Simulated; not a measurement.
# The MXene Sc2C1 with Br ends: bands and core levels

Wanted: the XPS lines and the band structure of the MXene Sc2C1 with Br ends.

Calculated with an electronic-structure code; DFT, PBEsol, plane-wave PAW, default files, scalar-relativistic.

## Step 1: Starting point

The cell holds 20 atoms: 8 Br, 8 Sc and 4 C. Its edges and angles: a = 6.700 Å, b = 6.700 Å, c = 21.100 Å, α = 90.0°, β = 90.0°, γ = 120.0°. It derives from Sc2C1. How the cell was made: MXene sheet; termination: Br; lattice typed at the start. Regions: L1, 4 atoms (4 Br); L2, 4 atoms (4 Sc); L3, 4 atoms (4 C); in, 4 atoms (4 Sc); rest, 4 atoms (4 Br). Vacuum lies along c.

## Step 2: Relaxation

Levels and vacuum steps follow bond lengths, so the atoms are relaxed first.

File input.yaml:

```yaml
crystal:
  lattice:
    - [6.7, 0.0, 0.0]
    - [-3.35, 5.8023702054, 0.0]
    - [0.0, 0.0, 21.1]
  atoms:
    - { symbol: Br, position: [0.0, 0.0, 0.644549763] }
    - { symbol: Br, position: [0.0, 0.5, 0.644549763] }
    - { symbol: Br, position: [0.5, 0.0, 0.644549763] }
    - { symbol: Br, position: [0.5, 0.5, 0.644549763] }
    - { symbol: Sc, position: [0.333333333, 0.666666667, 0.556872038] }
    - { symbol: Sc, position: [0.333333333, 0.166666667, 0.556872038] }
    - { symbol: Sc, position: [0.833333333, 0.666666667, 0.556872038] }
    - { symbol: Sc, position: [0.833333333, 0.166666667, 0.556872038] }
    - { symbol: C, position: [0.166666667, 0.333333333, 0.5] }
    - { symbol: C, position: [0.166666667, 0.833333333, 0.5] }
    - { symbol: C, position: [0.666666667, 0.333333333, 0.5] }
    - { symbol: C, position: [0.666666667, 0.833333333, 0.5] }
    - { symbol: Sc, position: [0.0, 0.0, 0.443127962] }
    - { symbol: Sc, position: [0.0, 0.5, 0.443127962] }
    - { symbol: Sc, position: [0.5, 0.0, 0.443127962] }
    - { symbol: Sc, position: [0.5, 0.5, 0.443127962] }
    - { symbol: Br, position: [0.333333333, 0.666666667, 0.355450237] }
    - { symbol: Br, position: [0.333333333, 0.166666667, 0.355450237] }
    - { symbol: Br, position: [0.833333333, 0.666666667, 0.355450237] }
    - { symbol: Br, position: [0.833333333, 0.166666667, 0.355450237] }
kpoints:
  mp_grid: { grid: [6, 6, 1] }
scf:
  occupations: { method: fermi_dirac, width: 0.05 }
  n_extra_bands: 16
hamiltonian:
  xc: pbesol
  pseudopotentials: { kind: paw }
output:
  forces: true
  write_potential: true
  volumetric_format: []
relax:
  f_tol: 0.03
  max_steps: 45
  cell: { fix: [c, alpha, beta] }
```

Command:

```console
$ dft run input.yaml --threads 4 --pin off --max-ram 14336MiB --backend cpu --events-out ev --progress --plain --runs-dir out
```

Numbers of over 12 decimals in the logs are rounded to 6 here.

The program printed:

```text
scf.n_extra_bands = 16 over 80 filled bands (N_el = 160.0): the run solves 96 bands
Engine: dft, aarch64-unknown-linux-gnu
Pseudopotentials: kind: paw
Pseudopotential: Br, paw, valence charge 7, recommended cutoff 420 eV (normal), Br.paw
Pseudopotential: Sc, paw, valence charge 11, recommended cutoff 420 eV (normal), Sc.paw
Pseudopotential: C, paw, valence charge 4, recommended cutoff 420 eV (normal), C.paw
Functional definition: PBEsol
  exchange = pbesol_x
  correlation = pbesol_c
Crystal: 20 atoms, lattice volume = 820.281 Å³
Basis set: ecut = 420 eV, 16031 PW (Γ), exchange–correlation on 90×90×288 points (8 copies of the dense FFT grid, shifted against one another)
Bands: 96, of which v1, the nominal top of the filled ones, is band 80 counted from 1 (79 counted from 0)
Symmetry: 48 space group operations
Space group: P-3m1 (ITA 164), of the structure as read, at distance tolerance 9.4e-5 Å
k-points: 7 of 36
Non-local potential: Br, projectors of the file, l = 0: 2, l = 1: 2, l = 2: 2
Non-local potential: Sc, projectors of the file, l = 0: 3, l = 1: 2, l = 2: 3, l = 3: 1
Non-local potential: C, projectors of the file, l = 0: 2, l = 1: 2, l = 2: 1
PAW form: soft (Blöchl's): semilocal exchange-correlation on the pseudo side does not see the compensation charge
PAW frozen core: Br, regenerated for the run's functional, and the local potential with it (the file was generated under x = pbe(κ = 0.804, μ = 0.219515), c = pbe(β = 0.066725))
PAW frozen core: Sc, regenerated for the run's functional, and the local potential with it (the file was generated under x = pbe(κ = 0.804, μ = 0.219515), c = pbe(β = 0.066725))
PAW frozen core: C, regenerated for the run's functional, and the local potential with it (the file was generated under x = pbe(κ = 0.804, μ = 0.219515), c = pbe(β = 0.066725))
PAW one-centre angular grid: Br, 110 points (default); XC on 64 Gauss nodes
PAW one-centre angular grid: Sc, 590 points (default); XC on 64 Gauss nodes
PAW one-centre angular grid: C, 110 points (default); XC on 64 Gauss nodes
Initial density: superposition of atomic densities (neutral atoms: chi_scale 0, normalization atom), corrected by the library's trained network
Initial wavefunctions: pseudopotential atomic-orbital guess
Functional: x = pbesol(κ = 0.804, μ = 0.123457), c = pbesol(β = 0.046)
SCF iter   1: F=—  HF=-39795.702976 eV  |F-HF|=—  |Δ(HF+E_count)|=         —  Δρ=3.02e-3  dr2=1.70e-1  ethr=1.77e-3  ⟨swp⟩=8.1  Hψ=3155  notcnv=0  defer=6
preconditioner: auto → LDOS  [insulator: Δε(μ)=0.246 eV  Ē_g=8.082 eV  σ=0.050 eV  W_gap=0.84  n_scr=120 (ndim 8)  ℏωp=12.7 eV  f_vac=0.549  D(μ)=0.50/eV (n_scr^D=2)  ε∞_Penn≈3.5  β→1.0]
SCF iter   2: F=—  HF=-39795.819904 eV  |F-HF|=—  |Δ(HF+E_count)|=   1.17e-1  Δρ=4.77e-3  dr2=7.62e-1  ethr=1.06e-4  ⟨swp⟩=4.0  Hψ=1461  notcnv=0  defer=53
preconditioner: auto → Resta (q_TF=auto, 2.078 Å⁻¹)  ε∞=3.4  [insulator: Δε(μ)=0.479 eV  Ē_g=8.274 eV  σ=0.050 eV  W_gap=0.98  n_scr=120 (ndim 8)  ℏωp=12.7 eV  f_vac=0.550  D(μ)=0.06/eV (n_scr^D=0)  ε∞_Penn≈3.4  vacuum switching on, ρ_ref=5.0e-3 e/Å³  β→0.5]
SCF iter   3: F=—  HF=-39795.667712 eV  |F-HF|=—  |Δ(HF+E_count)|=   1.52e-1  Δρ=6.73e-4  dr2=3.03e-3  ethr=1.06e-4  ⟨swp⟩=3.0  Hψ=1015  notcnv=0  defer=53
SCF iter   4: F=—  HF=-39795.667881 eV  |F-HF|=—  |Δ(HF+E_count)|=   1.69e-4  Δρ=1.94e-4  dr2=4.38e-4  ethr=1.89e-6  ⟨swp⟩=3.4  Hψ=1233  notcnv=0  defer=53
SCF iter   5: F=—  HF=-39795.668012 eV  |F-HF|=—  |Δ(HF+E_count)|=   1.31e-4  Δρ=5.64e-5  dr2=3.52e-5  ethr=2.74e-7  ⟨swp⟩=2.0  Hψ=868  notcnv=0  defer=53
SCF iter   6: F=—  HF=-39795.667942 eV  |F-HF|=—  |Δ(HF+E_count)|=   7.00e-5  Δρ=4.02e-5  dr2=2.08e-5  ethr=2.20e-8  ⟨swp⟩=2.7  Hψ=1303  notcnv=0  defer=53
SCF iter   7: F=—  HF=-39795.667939 eV  |F-HF|=—  |Δ(HF+E_count)|=   3.24e-6  Δρ=8.49e-6  dr2=7.40e-7  ethr=1.30e-8  ⟨swp⟩=2.0  Hψ=905  notcnv=0  defer=53
SCF iter   8: F=—  HF=-39795.667940 eV  |F-HF|=—  |Δ(HF+E_count)|=   8.79e-7  Δρ=3.42e-6  dr2=1.51e-7  ethr=6.25e-11  ⟨swp⟩=12.0  Hψ=5793  notcnv=0
SCF iter   9: F=-39795.667940 eV  HF=-39795.667940 eV  |F-HF|=3.44e-9  |Δ(HF+E_count)|=   3.70e-9  Δρ=1.01e-6  dr2=1.21e-8  ethr=6.25e-11  ⟨swp⟩=10.7  Hψ=4996  notcnv=0
SCF 1 converged in 9 iterations: F = -39795.667940 eV  dr2 = 1.21e-8
  greatest PAW one-centre occupation: 0.998 electrons in one spin orbital (limit 2), on the Sc atom at site 15 (counted from 0), in its partial waves of l = 0
relax step   1: F+E_penalty+E_count = -39795.66793976 eV  Δ(F+E_penalty+E_count) = +0.000e0 eV  max|allowed force component| = 4.168e-1 eV/Å  Δτ_max = 0.0000 Å  P = +3.024 GPa  Ω = 820.281 Å³  fix = [c, alpha, beta]  reactions: c +1.104 GPa  (9 SCF iters, dr2 threshold 1.00e-7 eV, accepted)
Crystal: 20 atoms, lattice volume = 902.133 Å³
Basis set: ecut = 420 eV, 17681 PW (Γ), exchange–correlation on 90×90×288 points (8 copies of the dense FFT grid, shifted against one another)
Initial density: handed on by an earlier stage of this run
Initial wavefunctions: those handed on with the density
iter 1 solved again at ethr=9.27e-4 eV; its pass at ethr=3.10e-3 eV (dr2=1.48e0 eV) is discarded
SCF iter   1: F=—  HF=-39796.555220 eV  |F-HF|=—  |Δ(HF+E_count)|=         —  Δρ=7.39e-3  dr2=1.52e0  ethr=9.27e-4  ⟨swp⟩=3.9  Hψ=3775  notcnv=0
preconditioner: auto → Resta (q_TF=auto, 2.045 Å⁻¹)  ε∞=3.3  [insulator: Δε(μ)=0.641 eV  Ē_g=7.998 eV  σ=0.050 eV  W_gap=1.00  n_scr=120 (ndim 8)  ℏωp=12.1 eV  f_vac=0.559  D(μ)=0.01/eV (n_scr^D=0)  ε∞_Penn≈3.3  vacuum switching on, ρ_ref=4.6e-3 e/Å³]
SCF iter   2: F=—  HF=-39796.314526 eV  |F-HF|=—  |Δ(HF+E_count)|=   2.41e-1  Δρ=3.99e-3  dr2=1.87e-1  ethr=9.27e-4  ⟨swp⟩=2.7  Hψ=1087  notcnv=0
SCF iter   3: F=—  HF=-39796.280020 eV  |F-HF|=—  |Δ(HF+E_count)|=   3.45e-2  Δρ=1.09e-3  dr2=1.77e-2  ethr=1.17e-4  ⟨swp⟩=2.1  Hψ=1128  notcnv=0  defer=44
SCF iter   4: F=—  HF=-39796.277494 eV  |F-HF|=—  |Δ(HF+E_count)|=   2.53e-3  Δρ=4.72e-4  dr2=3.85e-3  ethr=1.10e-5  ⟨swp⟩=2.0  Hψ=929  notcnv=0  defer=44
SCF iter   5: F=—  HF=-39796.277177 eV  |F-HF|=—  |Δ(HF+E_count)|=   3.17e-4  Δρ=1.15e-4  dr2=1.87e-4  ethr=2.40e-6  ⟨swp⟩=2.0  Hψ=920  notcnv=0  defer=44
SCF iter   6: F=—  HF=-39796.277027 eV  |F-HF|=—  |Δ(HF+E_count)|=   1.50e-4  Δρ=2.76e-5  dr2=1.43e-5  ethr=1.17e-7  ⟨swp⟩=2.0  Hψ=964  notcnv=0  defer=44
SCF iter   7: F=-39796.277034 eV  HF=-39796.277034 eV  |F-HF|=4.38e-7  |Δ(HF+E_count)|=   7.33e-6  Δρ=7.86e-6  dr2=8.96e-7  ethr=1.25e-9  ⟨swp⟩=12.4  Hψ=6613  notcnv=0
SCF 2 converged in 7 iterations: F = -39796.277034 eV  dr2 = 8.96e-7
[...]
relax step   4: F+E_penalty+E_count = -39796.37157724 eV  Δ(F+E_penalty+E_count) = -6.288e-3 eV  max|allowed force component| = 1.611e-2 eV/Å  Δτ_max = 0.0102 Å  P = -0.018 GPa  Ω = 881.726 Å³  energy of the carried Pulay correction = -1.132e-2 eV  fix = [c, alpha, beta]  reactions: c -0.014 GPa  (5 SCF iters, dr2 threshold 1.04e-6 eV, accepted)
Basis set: ecut = 420 eV, 17297 PW (Γ), exchange–correlation on 96×96×288 points (8 copies of the dense FFT grid, shifted against one another)
Initial wavefunctions: pseudopotential atomic-orbital guess (no wavefunctions were taken with the density)
iter 1 solved again at ethr=1.97e-6 eV; its pass at ethr=3.10e-3 eV (dr2=3.15e-3 eV) is discarded
SCF iter   1: F=—  HF=-39796.386273 eV  |F-HF|=—  |Δ(HF+E_count)|=         —  Δρ=1.20e-4  dr2=2.85e-5  ethr=1.97e-6  ⟨swp⟩=4.0  Hψ=4835  notcnv=0
preconditioner: auto → Resta (q_TF=auto, 2.053 Å⁻¹)  ε∞=3.4  [insulator: Δε(μ)=0.612 eV  Ē_g=7.970 eV  σ=0.050 eV  W_gap=1.00  n_scr=120 (ndim 8)  ℏωp=12.3 eV  f_vac=0.553  D(μ)=0.02/eV (n_scr^D=0)  ε∞_Penn≈3.4  vacuum switching on, ρ_ref=4.6e-3 e/Å³]
SCF iter   2: F=—  HF=-39796.386311 eV  |F-HF|=—  |Δ(HF+E_count)|=   3.76e-5  Δρ=6.07e-5  dr2=9.39e-6  ethr=1.78e-8  ⟨swp⟩=3.0  Hψ=1359  notcnv=0
SCF iter   3: F=—  HF=-39796.386642 eV  |F-HF|=—  |Δ(HF+E_count)|=   3.31e-4  Δρ=3.26e-5  dr2=1.82e-6  ethr=5.87e-9  ⟨swp⟩=2.0  Hψ=952  notcnv=0
SCF iter   4: F=—  HF=-39796.386652 eV  |F-HF|=—  |Δ(HF+E_count)|=   1.01e-5  Δρ=1.91e-6  dr2=6.74e-8  ethr=1.13e-9  ⟨swp⟩=2.0  Hψ=952  notcnv=0
SCF iter   5: F=—  HF=-39796.386652 eV  |F-HF|=—  |Δ(HF+E_count)|=   2.37e-8  Δρ=9.84e-7  dr2=1.11e-8  ethr=4.21e-11  ⟨swp⟩=2.3  Hψ=1016  notcnv=0
SCF iter   6: F=—  HF=-39796.386652 eV  |F-HF|=—  |Δ(HF+E_count)|=   2.76e-8  Δρ=3.09e-7  dr2=1.49e-9  ethr=6.93e-12  ⟨swp⟩=2.9  Hψ=1424  notcnv=0
SCF iter   7: F=—  HF=-39796.386652 eV  |F-HF|=—  |Δ(HF+E_count)|=  2.84e-10  Δρ=1.02e-7  dr2=2.77e-10  ethr=1.00e-12  ⟨swp⟩=3.0  Hψ=1289  notcnv=0
SCF iter   8: F=-39796.386652 eV  HF=-39796.386652 eV  |F-HF|=1.53e-10  |Δ(HF+E_count)|=  1.02e-10  Δρ=3.19e-8  dr2=1.28e-11  ethr=1.00e-12  ⟨swp⟩=10.0  Hψ=3719  notcnv=0
SCF 5 converged in 8 iterations: F = -39796.386652 eV  dr2 = 1.28e-11
relax step   5: F+E_penalty+E_count = -39796.38665234 eV  Δ(F+E_penalty+E_count) = -1.508e-2 eV  max|allowed force component| = 1.594e-2 eV/Å  Δτ_max = 0.0000 Å  P = -0.001 GPa  Ω = 881.726 Å³  fix = [c, alpha, beta]  reactions: c -0.006 GPa  stress off target by 2.08e-3 GPa on what of the cell is left free  SCF on the basis re-selected at this cell (its energy is not comparable with the rows above)  (8 SCF iters)
basis re-selected at this cell: Δ(F+E_penalty+E_count) = -1.508e-2 eV, ΔP = +0.017 GPa vs the last step (what re-selecting the basis moved, of the pressure what is left beyond the Pulay correction that the steps carried, after the strain that the cell walked since its last selection, with what the two solves' SCF thresholds leave and, on support functions, any second-order correction that the steps lacked; it is no measure of the basis error at this ecutwfc). The dense FFT grid was sized anew with the basis: this SCF ran on 48×48×144 points, the steps before it on 45×45×144, so part of this shift can come from that change (see relax.cell in the input reference). [rest of the remark cut]
SCF converged after 8 iterations
Free energy (F): -39796.386652 eV
Harris-Foulkes:  -39796.386652 eV  (|F-HF|=1.53e-10)
Internal energy: -39796.386330 eV  (E = F + TS)
E sigma→0 (E₀):  -39796.386491 eV
Entropy (-TS):   -0.000323 eV (-0.016 meV/atom)
Fermi energy:    0.621400 eV
--- Per-component energies (eV) ---
  E_band       = -2499.444651
  E_kinetic    = 3520.373642
  E_local      = -93655.560893  (includes V_loc(G=0)·N_el)
  E_nonlocal   = 1327.236019
  E_hartree    = 44730.291976
  E_xc         = -3124.491907
  E_vxc        = -2115.887184  (∫ρ·V_xc dr)
  E_paw        = -25452.673564  (= ΣΔE_a)
  E_vpaw       = -1036.191027  (= ΣTr[D̂ρ^β])
  E_aug_tail   = 0.000086  (compensation charges beyond the density's cutoff)
  E_ewald      = 32856.583546
  E_core_change = 1.854765  (= ΣΔE_core)
  E_smearing   = -0.000323  (= −TS)
  E_closure    = -0.000000  (closes the sum)
  Σ components = -39796.386652   (vs F -39796.386652, Δ=0.00e0)
--- Forces (eV/Å), atoms counted from 1 ---
  atom   1  Br     0.00000000     0.00000000     0.00502901
  atom   2  Br     0.00000000     0.00000000     0.00502901
  atom   3  Br    -0.00000000     0.00000000     0.00502901
  atom   4  Br    -0.00000000     0.00000000     0.00502901
  atom   5  Sc    -0.00000000    -0.00000000    -0.01593904
  atom   6  Sc    -0.00000000    -0.00000000    -0.01593904
  atom   7  Sc     0.00000000    -0.00000000    -0.01593904
  atom   8  Sc     0.00000000    -0.00000000    -0.01593904
  atom   9  C      0.00000000     0.00000000     0.00000000
  atom  10  C      0.00000000     0.00000000    -0.00000000
  atom  11  C     -0.00000000     0.00000000     0.00000000
  atom  12  C     -0.00000000     0.00000000    -0.00000000
  atom  13  Sc    -0.00000000     0.00000000     0.01593904
  atom  14  Sc    -0.00000000     0.00000000     0.01593904
  atom  15  Sc     0.00000000     0.00000000     0.01593904
  atom  16  Sc     0.00000000     0.00000000     0.01593904
  atom  17  Br     0.00000000    -0.00000000    -0.00502901
  atom  18  Br     0.00000000    -0.00000000    -0.00502901
  atom  19  Br     0.00000000    -0.00000000    -0.00502901
  atom  20  Br    -0.00000000    -0.00000000    -0.00502901
  max |Σ_I F_I| component: 8.10e-18 eV/Å
--- Stress (GPa, compression-positive) ---
        0.002085       0.000000       0.000000
       -0.000000       0.002085       0.000000
       -0.000000       0.000000      -0.005804
  P = ⅓ Tr σ = -0.0005 GPa (-0.005 kbar)
--- Band table (eV; the first three rows and the last of 7) ---
  k-point 0: bands = [... 76 lower, -0.1307, -0.1307, 0.3257, 0.3257, 0.9369, 0.9369, 0.9369, 2.5658, ... 12 higher]
  k-point 1: bands = [... 76 lower, -0.3890, -0.1365, -0.0162, 0.2227, 1.0200, 1.2779, 1.2779, 2.4529, ... 12 higher]
  k-point 2: bands = [... 76 lower, -0.4371, -0.4371, -0.1417, 0.0265, 1.2602, 1.9031, 1.9031, 2.0839, ... 12 higher]
  k-point 6: bands = [... 76 lower, -0.4097, -0.4097, -0.4097, -0.3107, 2.1019, 2.1019, 2.1019, 2.6358, ... 12 higher]
--- Relaxed structure (4 steps of the walk, 4 accepted, 1 SCFs on fresh bases) ---
  F+E_penalty+E_count = -39796.38665234 eV   max|allowed force component| = 1.594e-2 eV/Å   (the final SCF, on the basis selected at the relaxed cell)
  cell:  # Å, volume = 881.7264 Å³
    - [6.946410, 0.0, 0]
    - [-3.473205, 6.015767, 0]
    - [0, 0, 21.1]
  atoms:
    - { symbol: Br, position: [2.8680761466036625e-17, 8.326672679518798e-18, 0.643248] }
    - { symbol: Br, position: [5.551115123125783e-17, 0.5, 0.643248] }
    - { symbol: Br, position: [0.500000, 8.326672679518801e-18, 0.643248] }
    - { symbol: Br, position: [0.5, 0.5, 0.643248] }
    - { symbol: Sc, position: [0.333333, 0.666667, 0.557136] }
    - { symbol: Sc, position: [0.333333, 0.166667, 0.557136] }
    - { symbol: Sc, position: [0.833333, 0.666667, 0.557136] }
    - { symbol: Sc, position: [0.833333, 0.166667, 0.557136] }
    - { symbol: C, position: [0.166667, 0.333333, 0.5] }
    - { symbol: C, position: [0.166667, 0.833333, 0.5] }
    - { symbol: C, position: [0.666667, 0.333333, 0.5] }
    - { symbol: C, position: [0.666667, 0.833333, 0.5] }
    - { symbol: Sc, position: [2.868076146603662e-17, 8.32667267951879e-18, 0.442864] }
    - { symbol: Sc, position: [5.551115123125783e-17, 0.5, 0.442864] }
    - { symbol: Sc, position: [0.500000, 8.32667267951879e-18, 0.442864] }
    - { symbol: Sc, position: [0.5, 0.5, 0.442864] }
    - { symbol: Br, position: [0.333333, 0.666667, 0.356752] }
    - { symbol: Br, position: [0.333333, 0.166667, 0.356752] }
    - { symbol: Br, position: [0.833333, 0.666667, 0.356752] }
    - { symbol: Br, position: [0.833333, 0.166667, 0.356752] }
```

Wall time 50 s (4 threads of Arm Neoverse V1, shared host); peak memory 2.5 GiB.

Relaxation path:

```csv
step,energy less that of the first step (eV),largest force component (eV/Å),pressure (GPa),volume (Å³)
1,0.0000,0.4168,3.02,820.28
2,-0.6091,0.3309,-0.41,902.13
3,-0.6973,0.1289,-0.22,883.08
4,-0.7036,0.0161,-0.02,881.73
5*,-0.7187,0.0159,0.00,881.73
```

Relaxation steps marked * repeat the geometry before them on a plane-wave basis chosen anew for their cell, so energy and pressure can jump there.

The run keeps the 48 symmetry operations that it works with, so distortions that break them were not tested.

```csv
cell as run,before,after,change
a (Å),6.700,6.946,+3.7 %
b (Å),6.700,6.946,+3.7 %
```

The atoms that moved most (Å, along periodic axes as changes of fractional coordinates times the final cell, across vacuum about the mean position):

```csv
atom,dx,dy,dz,length
Br1,0.000,0.000,-0.027,0.027
Br2,0.000,0.000,-0.027,0.027
Br3,0.000,0.000,-0.027,0.027
Br4,0.000,0.000,-0.027,0.027
Br20,0.000,0.000,0.027,0.027
Br19,0.000,0.000,0.027,0.027
Br18,0.000,0.000,0.027,0.027
Br17,0.000,0.000,0.027,0.027
```

Numbers from this step:

```yaml
free_energy: -39796.3867 eV
energy_at_zero_smearing: -39796.3865 eV
fermi_energy: 0.6214 eV
symmetry_operations: 48
pressure: -5.45e-4 GPa
gap_on_the_k_mesh: 0.6112 eV
ionisation_potential_upper_face: 5.514 eV
upper_vacuum_level_less_the_lowest_empty_level_kohn_sham_affinity: 4.903 eV
ionisation_potential_lower_face: 5.514 eV
```

The relaxation ends with a largest force component of 0.016 eV/Å.

[end of part 1 of 3]

[Logs are printed without paths, hosts, clocks, repeated set-up lines and the standing remarks that a program may print on its own settings, such as how far it seeks lower states.]

[Hosts, paths, dates, database ids (printed as entryN), source tags and the programs' standing remarks are cut or masked in the printed files.]

[Maps of the electrostatic potential energy from the program leave out the sawtooth potential of an applied field or a dipole correction, so their vacuum need not be flat; work functions include it.]
